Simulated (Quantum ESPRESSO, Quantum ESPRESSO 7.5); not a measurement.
# MoSi2N4, 2 layers, AA stacking: a series in the field along the normal

What law, if any, do the results for MoSi2N4, 2 layers, AA stacking follow against the field along the normal?

Main program and level: Quantum ESPRESSO 7.5; plane-wave DFT, PBE, GBRV ultrasoft pseudopotentials (geometry by pw.x at PBE-D3(BJ), GBRV ultrasoft).

**1. Set-up**

The cell holds 14 atoms: 8 N, 4 Si and 2 Mo. Cell: a = 2.920 Å, b = 2.920 Å, c = 33.924 Å, α = 90.0°, β = 90.0°, γ = 120.0°. It derives from MoSi2N4. Vacuum lies along c.

Set-up: Cell and atoms are relaxed without a field with a D3(BJ) correction and then held. Sawtooth field with dipole correction, 17 Å of vacuum in the starting cell, Fermi-Dirac smearing of 0.002 Ry; bands along a path at each field.

Members -0.05, 0.1, -0.1, 0.2, -0.2, 0.3 and -0.3 took the same steps and show in the table alone.

**2. Relaxing cell and ions of the reference**

What the set-up leaves free in this member is relaxed.

ref.relax.in

```
&control
  prefix = 'ref.relax'
  outdir = './out'
  pseudo_dir = './pseudo'
  nstep = 80
  forc_conv_thr = 0.0004
  calculation = 'vc-relax'
  etot_conv_thr = 1e-06
/
&system
  ibrav = 0
  nat = 14
  ntyp = 3
  ecutwfc = 50
  ecutrho = 250
  vdw_corr = 'grimme-d3'
  dftd3_version = 4
  occupations = 'smearing'
  smearing = 'fd'
  degauss = 0.004
/
&electrons
  conv_thr = 1e-09
  mixing_beta = 0.4
  electron_maxstep = 120
  mixing_mode = 'plain'
/
&ions
/
&cell
  cell_dofree = '2Dxy'
  press_conv_thr = 0.3
/
ATOMIC_SPECIES
  N   14.0070  n_pbe_v1.2.uspp.F.UPF
  Si  28.0850  si_pbe_v1.uspp.F.UPF
  Mo  95.9500  mo_pbe_v1.uspp.F.UPF
CELL_PARAMETERS angstrom
  2.92000000000000 0.00000000000000 0.00000000000000
  -1.46000000000000 2.52879417905056 0.00000000000000
  0.00000000000000 0.00000000000000 33.92358123439557
ATOMIC_POSITIONS crystal
  N   0.000000000000 0.000000000000 0.250563168472
  Si  0.333333333300 0.666666666700 0.264401102562
  N   0.333333333300 0.666666666700 0.315987637248
  Mo  0.000000000000 0.000000000000 0.351699168380
  N   0.333333333300 0.666666666700 0.387410699512
  Si  0.333333333300 0.666666666700 0.438997234197
  N   0.000000000000 0.000000000000 0.452835168288
  N   0.000000000000 0.000000000000 0.547164831712
  Si  0.333333333300 0.666666666700 0.561002765803
  N   0.333333333300 0.666666666700 0.612589300488
  Mo  0.000000000000 0.000000000000 0.648300831620
  N   0.333333333300 0.666666666700 0.684012362752
  Si  0.333333333300 0.666666666700 0.735598897438
  N   0.000000000000 0.000000000000 0.749436831528
K_POINTS automatic
  12 12 1 0 0 0
```

On the command line:

```
OMP_NUM_THREADS=1 mpirun -n 4 pw.x -nk 4 -in ref.relax.in > ref.relax.out
```

What it wrote:

```text
Program PWSCF v.7.5 starts
[citation notice left out]

     Parallel version (MPI & OpenMP), running on       4 processor cores
     Number of MPI processes:                 4
     Threads/MPI process:                     1

     MPI processes distributed on     1 nodes
[...]
Current dimensions of program PWSCF are:
     Max number of different atomic species (ntypx) = 10
     Max number of k-points (npk) =  40000
     Max angular momentum in pseudopotentials (lmaxx) =  4
     Message from routine setup:
     using ibrav=0 with symmetry is DISCOURAGED, use correct ibrav instead

     K-points division:     npool     =       4
     Subspace diagonalization in iterative solution of the eigenvalue problem:
     a serial algorithm will be used

     G-vector sticks info
     --------------------
     sticks:   dense  smooth     PW     G-vecs:    dense   smooth      PW
     Sum         517     421    121               112631    80893   13587

     Using Slab Decomposition

     bravais-lattice index     =            0
     lattice parameter (alat)  =       5.5180  a.u.
     unit-cell volume          =    1690.4200 (a.u.)^3
     number of atoms/cell      =           14
     number of atomic types    =            3
     number of electrons       =        84.00
     number of Kohn-Sham states=           50
     kinetic-energy cutoff     =      50.0000  Ry
     charge density cutoff     =     250.0000  Ry
     scf convergence threshold =      1.0E-09
     mixing beta               =       0.4000
     number of iterations used =            8  plain     mixing
     energy convergence thresh.=      1.0E-06
     force convergence thresh. =      4.0E-04
     press convergence thresh. =      3.0E-01
     Exchange-correlation= SLA  PW   PBE  PBE
                           (   1   4   3   4   0   0   0)
     nstep                     =           80

     celldm(1)=   5.518000  celldm(2)=   0.000000  celldm(3)=   0.000000
     celldm(4)=   0.000000  celldm(5)=   0.000000  celldm(6)=   0.000000

     crystal axes: (cart. coord. in units of alat)
               a(1) = (   1.000000   0.000000   0.000000 )
               a(2) = (  -0.500000   0.866025   0.000000 )
               a(3) = (   0.000000   0.000000  11.617665 )

     reciprocal axes: (cart. coord. in units 2 pi/alat)
               b(1) = (  1.000000  0.577350 -0.000000 )
               b(2) = (  0.000000  1.154701  0.000000 )
               b(3) = (  0.000000 -0.000000  0.086076 )

     PseudoPot. # 1 for N  read from file:
     ./pseudo/n_pbe_v1.2.uspp.F.UPF
     Pseudo is Ultrasoft + core correction, Zval =  5.0
     Generated by new atomic code, or converted to UPF format
     Using radial grid of  729 points,  4 beta functions with:
                l(1) =   0
                l(2) =   0
                l(3) =   1
                l(4) =   1
     Q(r) pseudized with  8 coefficients,  rinner =    0.900   0.900   0.900

     PseudoPot. # 2 for Si read from file:
     ./pseudo/si_pbe_v1.uspp.F.UPF
     Pseudo is Ultrasoft + core correction, Zval =  4.0
     Generated by new atomic code, or converted to UPF format
     Using radial grid of  899 points,  6 beta functions with:
                l(1) =   0
                l(2) =   0
                l(3) =   1
                l(4) =   1
                l(5) =   2
                l(6) =   2
     Q(r) pseudized with  8 coefficients,  rinner =    0.900   0.900   0.900
                                                       0.900   0.900

     PseudoPot. # 3 for Mo read from file:
     ./pseudo/mo_pbe_v1.uspp.F.UPF
     Pseudo is Ultrasoft + core correction, Zval = 14.0
     Generated by new atomic code, or converted to UPF format
     Using radial grid of  889 points,  6 beta functions with:
                l(1) =   0
                l(2) =   0
                l(3) =   1
                l(4) =   1
                l(5) =   2
                l(6) =   2
     Q(r) pseudized with  6 coefficients,  rinner =    1.000   1.000   1.000
                                                       1.000   1.000

     atomic species   valence    mass     pseudopotential
     N                 5.00    14.00700     N ( 1.00)
     Si                4.00    28.08500     Si( 1.00)
     Mo               14.00    95.95000     Mo( 1.00)

     12 Sym. Ops. (no inversion) found

   Cartesian axes

     site n.     atom                  positions (alat units)
         1        N      tau(   1) = (   0.0000000   0.0000000   2.9109589  )
         2        Si     tau(   2) = (  -0.0000000   0.5773503   3.0717234  )
         3        N      tau(   3) = (  -0.0000000   0.5773503   3.6710385  )
         4        Mo     tau(   4) = (   0.0000000   0.0000000   4.0859231  )
         5        N      tau(   5) = (  -0.0000000   0.5773503   4.5008076  )
         6        Si     tau(   6) = (  -0.0000000   0.5773503   5.1001227  )
         7        N      tau(   7) = (   0.0000000   0.0000000   5.2608872  )
         8        N      tau(   8) = (   0.0000000   0.0000000   6.3567776  )
         9        Si     tau(   9) = (  -0.0000000   0.5773503   6.5175421  )
        10        N      tau(  10) = (  -0.0000000   0.5773503   7.1168572  )
        11        Mo     tau(  11) = (   0.0000000   0.0000000   7.5317418  )
        12        N      tau(  12) = (  -0.0000000   0.5773503   7.9466264  )
        13        Si     tau(  13) = (  -0.0000000   0.5773503   8.5459414  )
        14        N      tau(  14) = (   0.0000000   0.0000000   8.7067059  )

     --------------------------------------------
     DFT-D3 Dispersion Correction (3-body terms):
     --------------------------------------------
       Reference C6 values for interpolation:

         atom   Coordination number   C6
         N          0.000            50.54
         N          0.994            44.25
         N          2.014            39.35
         N          2.990            31.16
         Si         0.000           635.71
         Si         0.951           540.53
         Si         1.944           466.25
         Si         2.941           443.01
         Si         3.868           299.55
         Mo         0.000          1691.79
         Mo         1.942          1004.01
         Mo        11.056           674.22

       Values used:

         atom   Coordination number  R0_AB[au]  C6      C8
         N          3.080            2.478     31.25    689.32
         Si         6.391            3.583    299.55  21425.58
         N          4.104            2.478     31.16    687.49
         Mo        12.389            3.547    674.22  77634.20
[...]
enthalpy           new  =    -479.3894166081 Ry

     CASE: enthalpy          _new < enthalpy          _old

     new trust radius        =       0.0436208296 bohr
     new conv_thr            =       0.0000000004 Ry

     new unit-cell volume =   1656.30805 a.u.^3 (   245.43953 Ang^3 )
     density =      2.81648 g/cm^3

CELL_PARAMETERS (angstrom)
   2.890387654  -0.000000000   0.000000000
  -1.445193827   2.503149135   0.000000000
   0.000000000   0.000000000  33.923581234

ATOMIC_POSITIONS (crystal)
N                0.0000000000        0.0000000000        0.2496729450
Si               0.3333333333        0.6666666667        0.2645009238
N                0.3333333333        0.6666666667        0.3154955552
Mo               0.0000000000        0.0000000000        0.3517014948
N                0.3333333333        0.6666666667        0.3878945001
Si               0.3333333333        0.6666666667        0.4388377864
N               -0.0000000000       -0.0000000000        0.4535658546
N                0.0000000000       -0.0000000000        0.5464341454
Si               0.3333333333        0.6666666667        0.5611622136
N                0.3333333333        0.6666666667        0.6121054999
Mo               0.0000000000        0.0000000000        0.6482985052
N                0.3333333333        0.6666666667        0.6845044448
Si               0.3333333333        0.6666666667        0.7354990762
N               -0.0000000000       -0.0000000000        0.7503270550

[...]
NEW-OLD atomic charge density approx. for the potential
     New effective cutoffs (rho, wfc):  255.03   51.02

     negative rho (up, down):  2.072E-03 0.000E+00

     total cpu time spent up to now is      133.5 secs

     per-process dynamical memory:   179.4 Mb

     Self-consistent Calculation

     iteration #  1     ecut=    50.00 Ry     beta= 0.40
     Davidson diagonalization with overlap
     ethr =  1.00E-06,  avg # of iterations =  5.3

     negative rho (up, down):  2.065E-03 0.000E+00

     total cpu time spent up to now is      142.0 secs

     total energy              =    -479.39203414 Ry
     estimated scf accuracy    <       0.00057952 Ry

[...]
iteration # 10     ecut=    50.00 Ry     beta= 0.40
[...]
negative rho (up, down):  2.065E-03 0.000E+00

[...]
End of self-consistent calculation

[...]
the Fermi energy is     5.7156 ev

!    total energy              =    -479.39213096 Ry
     estimated scf accuracy    <          2.9E-10 Ry
     smearing contrib. (-TS)   =      -0.00000000 Ry
     internal energy E=F+TS    =    -479.39213096 Ry

     The total energy is F=E-TS. E is the sum of the following terms:
     one-electron contribution =   -7323.09265551 Ry
     hartree contribution      =    3688.73630522 Ry
     xc contribution           =    -100.53770422 Ry
     ewald contribution        =    3255.77691465 Ry
     DFT-D3 Dispersion         =      -0.27499110 Ry

     convergence has been achieved in  10 iterations

     negative rho (up, down):  2.065E-03 0.000E+00

     Forces acting on atoms (cartesian axes, Ry/au):

     atom    1 type  1   force =    -0.00000000   -0.00000000   -0.01381473
     atom    2 type  2   force =    -0.00000000   -0.00000000   -0.01231184
     atom    3 type  1   force =    -0.00000000   -0.00000000   -0.00169200
     atom    4 type  3   force =    -0.00000000   -0.00000000   -0.00052619
     atom    5 type  1   force =     0.00000000    0.00000000    0.00042902
     atom    6 type  2   force =     0.00000000    0.00000000    0.01053051
     atom    7 type  1   force =    -0.00000000   -0.00000000    0.01140140
     atom    8 type  1   force =    -0.00000000   -0.00000000   -0.01140140
     atom    9 type  2   force =     0.00000000    0.00000000   -0.01053051
     atom   10 type  1   force =     0.00000000    0.00000000   -0.00042902
     atom   11 type  3   force =     0.00000000   -0.00000000    0.00052619
     atom   12 type  1   force =    -0.00000000   -0.00000000    0.00169200
     atom   13 type  2   force =    -0.00000000   -0.00000000    0.01231184
     atom   14 type  1   force =     0.00000000    0.00000000    0.01381473

     Total force =     0.034253     Total SCF correction =     0.000106

     Computing stress (Cartesian axis) and pressure

     negative rho (up, down):  2.065E-03 0.000E+00
          total   stress  (Ry/bohr**3)                   (kbar)     P=       24.06
   0.00003480  -0.00000000   0.00000000            5.12       -0.00        0.00
   0.00000000   0.00003480   0.00000000            0.00        5.12        0.00
   0.00000000  -0.00000000   0.00042102            0.00       -0.00       61.93

     Energy error            =      2.7E-03 Ry
     Gradient error          =      1.4E-02 Ry/Bohr
     Cell gradient error     =      5.1E+00 kbar

     number of scf cycles    =   3
     number of bfgs steps    =   2

     enthalpy           old  =    -479.3894166081 Ry
     enthalpy           new  =    -479.3921309603 Ry

     CASE: enthalpy          _new < enthalpy          _old

     new trust radius        =       0.0379860209 bohr
     new conv_thr            =       0.0000000003 Ry

     new unit-cell volume =   1649.73186 a.u.^3 (   244.46504 Ang^3 )
     density =      2.82771 g/cm^3

CELL_PARAMETERS (angstrom)
   2.884643964  -0.000000000   0.000000000
  -1.442321982   2.498174954   0.000000000
   0.000000000   0.000000000  33.923581234

ATOMIC_POSITIONS (crystal)
N                0.0000000000        0.0000000000        0.2490803974
Si               0.3333333333        0.6666666667        0.2642015939
N                0.3333333333        0.6666666667        0.3153484261
Mo              -0.0000000000       -0.0000000000        0.3516900929
N                0.3333333333        0.6666666667        0.3880091035
Si               0.3333333333        0.6666666667        0.4390769308
N               -0.0000000000       -0.0000000000        0.4540522673
N                0.0000000000       -0.0000000000        0.5459477327
Si               0.3333333333        0.6666666667        0.5609230692
N                0.3333333333        0.6666666667        0.6119908965
Mo               0.0000000000       -0.0000000000        0.6483099071
N                0.3333333333        0.6666666667        0.6846515739
Si               0.3333333333        0.6666666667        0.7357984061
N               -0.0000000000       -0.0000000000        0.7509196026

[...]
NEW-OLD atomic charge density approx. for the potential
     New effective cutoffs (rho, wfc):  256.04   51.22

     negative rho (up, down):  2.017E-03 0.000E+00

     total cpu time spent up to now is      184.6 secs

     per-process dynamical memory:   179.4 Mb

[...]
!    total energy              =    -479.39400594 Ry
[...]
Total force =     0.026029     Total SCF correction =     0.000089
[...]
number of bfgs steps    =   3
[...]
new trust radius        =       0.0417846230 bohr
[...]
!    total energy              =    -479.39567329 Ry
[...]
!    total energy              =    -479.39955696 Ry
[...]
Total force =     0.005766     Total SCF correction =     0.000043
[...]
number of bfgs steps    =  16
[...]
new trust radius        =       0.0293523039 bohr
[...]
Self-consistent Calculation

     iteration #  1     ecut=    50.00 Ry     beta= 0.40
     Davidson diagonalization with overlap
     ethr =  1.00E-06,  avg # of iterations =  7.0

     negative rho (up, down):  2.030E-03 0.000E+00

     total cpu time spent up to now is     1029.4 secs

     total energy              =    -479.39953796 Ry
     estimated scf accuracy    <       0.00067341 Ry

[...]
iteration # 11     ecut=
[key lines of the parts left out:]
total energy              =    -479.39959537 Ry
the Fermi energy is     5.7242 ev
convergence has been achieved in  12 iterations
```

Run time: 21 min. Hardware: 4 MPI ranks of Arm Neoverse V2, shared host; peak memory 1.2 GiB.

Relaxation path:

```tsv
step	energy less that of the first step (eV)	largest force (eV/Å)	volume (Å³)
1	0.0000	0.6990	250.49
2	-0.0796	0.4267	248.08
3	-0.1165	0.3552	245.44
4	-0.1420	0.2785	244.47
5	-0.1647	0.1974	244.24
6	-0.1771	0.0899	244.60
7	-0.1780	0.0565	244.82
8	-0.1788	0.0545	245.01
9	-0.1798	0.0870	245.15
10	-0.1811	0.1063	245.24
11	-0.1833	0.1251	245.31
12	-0.1865	0.1395	245.37
13	-0.1914	0.1518	245.41
14	-0.1979	0.1563	245.41
15	-0.2059	0.1561	245.33
16	-0.2142	0.1243	245.14
17	-0.2176	0.0688	244.92
18	-0.2181	0.0311	244.83
19	-0.2182	0.0075	244.78
20	-0.2182	0.0050	244.78
21	-0.2141	0.0072	244.78
```

```tsv
cell as run	before	after	change
a (Å)	2.920	2.886	-1.1 %
b (Å)	2.920	2.886	-1.1 %
```

The atoms that moved most (Å, along periodic axes as changes of fractional coordinates times the final cell, across vacuum about the mean position):

```tsv
atom	dx	dy	dz	length
N14	0.000	0.000	0.325	0.325
N1	0.000	0.000	-0.325	0.325
Si2	0.000	0.000	-0.271	0.271
Si13	0.000	0.000	0.271	0.271
N3	0.000	0.000	-0.269	0.269
N12	0.000	0.000	0.269	0.269
Mo11	0.000	0.000	0.228	0.228
Mo4	0.000	0.000	-0.228	0.228
```

 The last row is no step: it is a fresh SCF in the final cell with a new plane-wave basis, +4 meV from the row before.

Numbers from this step:

| Property | Result |
| --- | --- |
| free energy | -6522.5598 eV |
| Fermi energy | 5.727 eV |

(Part 1 of 4 ends here.)

[Logs are printed without paths, hosts, clocks, repeated set-up lines and the standing remarks that a program may print on its own settings, such as how far it seeks lower states.]

[Hosts, paths, dates, database ids (printed as entryN), source tags and the programs' standing remarks are cut or masked in the printed files.]

[Maps of the electrostatic potential energy from the unnamed code leave out the sawtooth potential of an applied field or a dipole correction, so their vacuum need not be flat; planar profiles and work functions include it.]
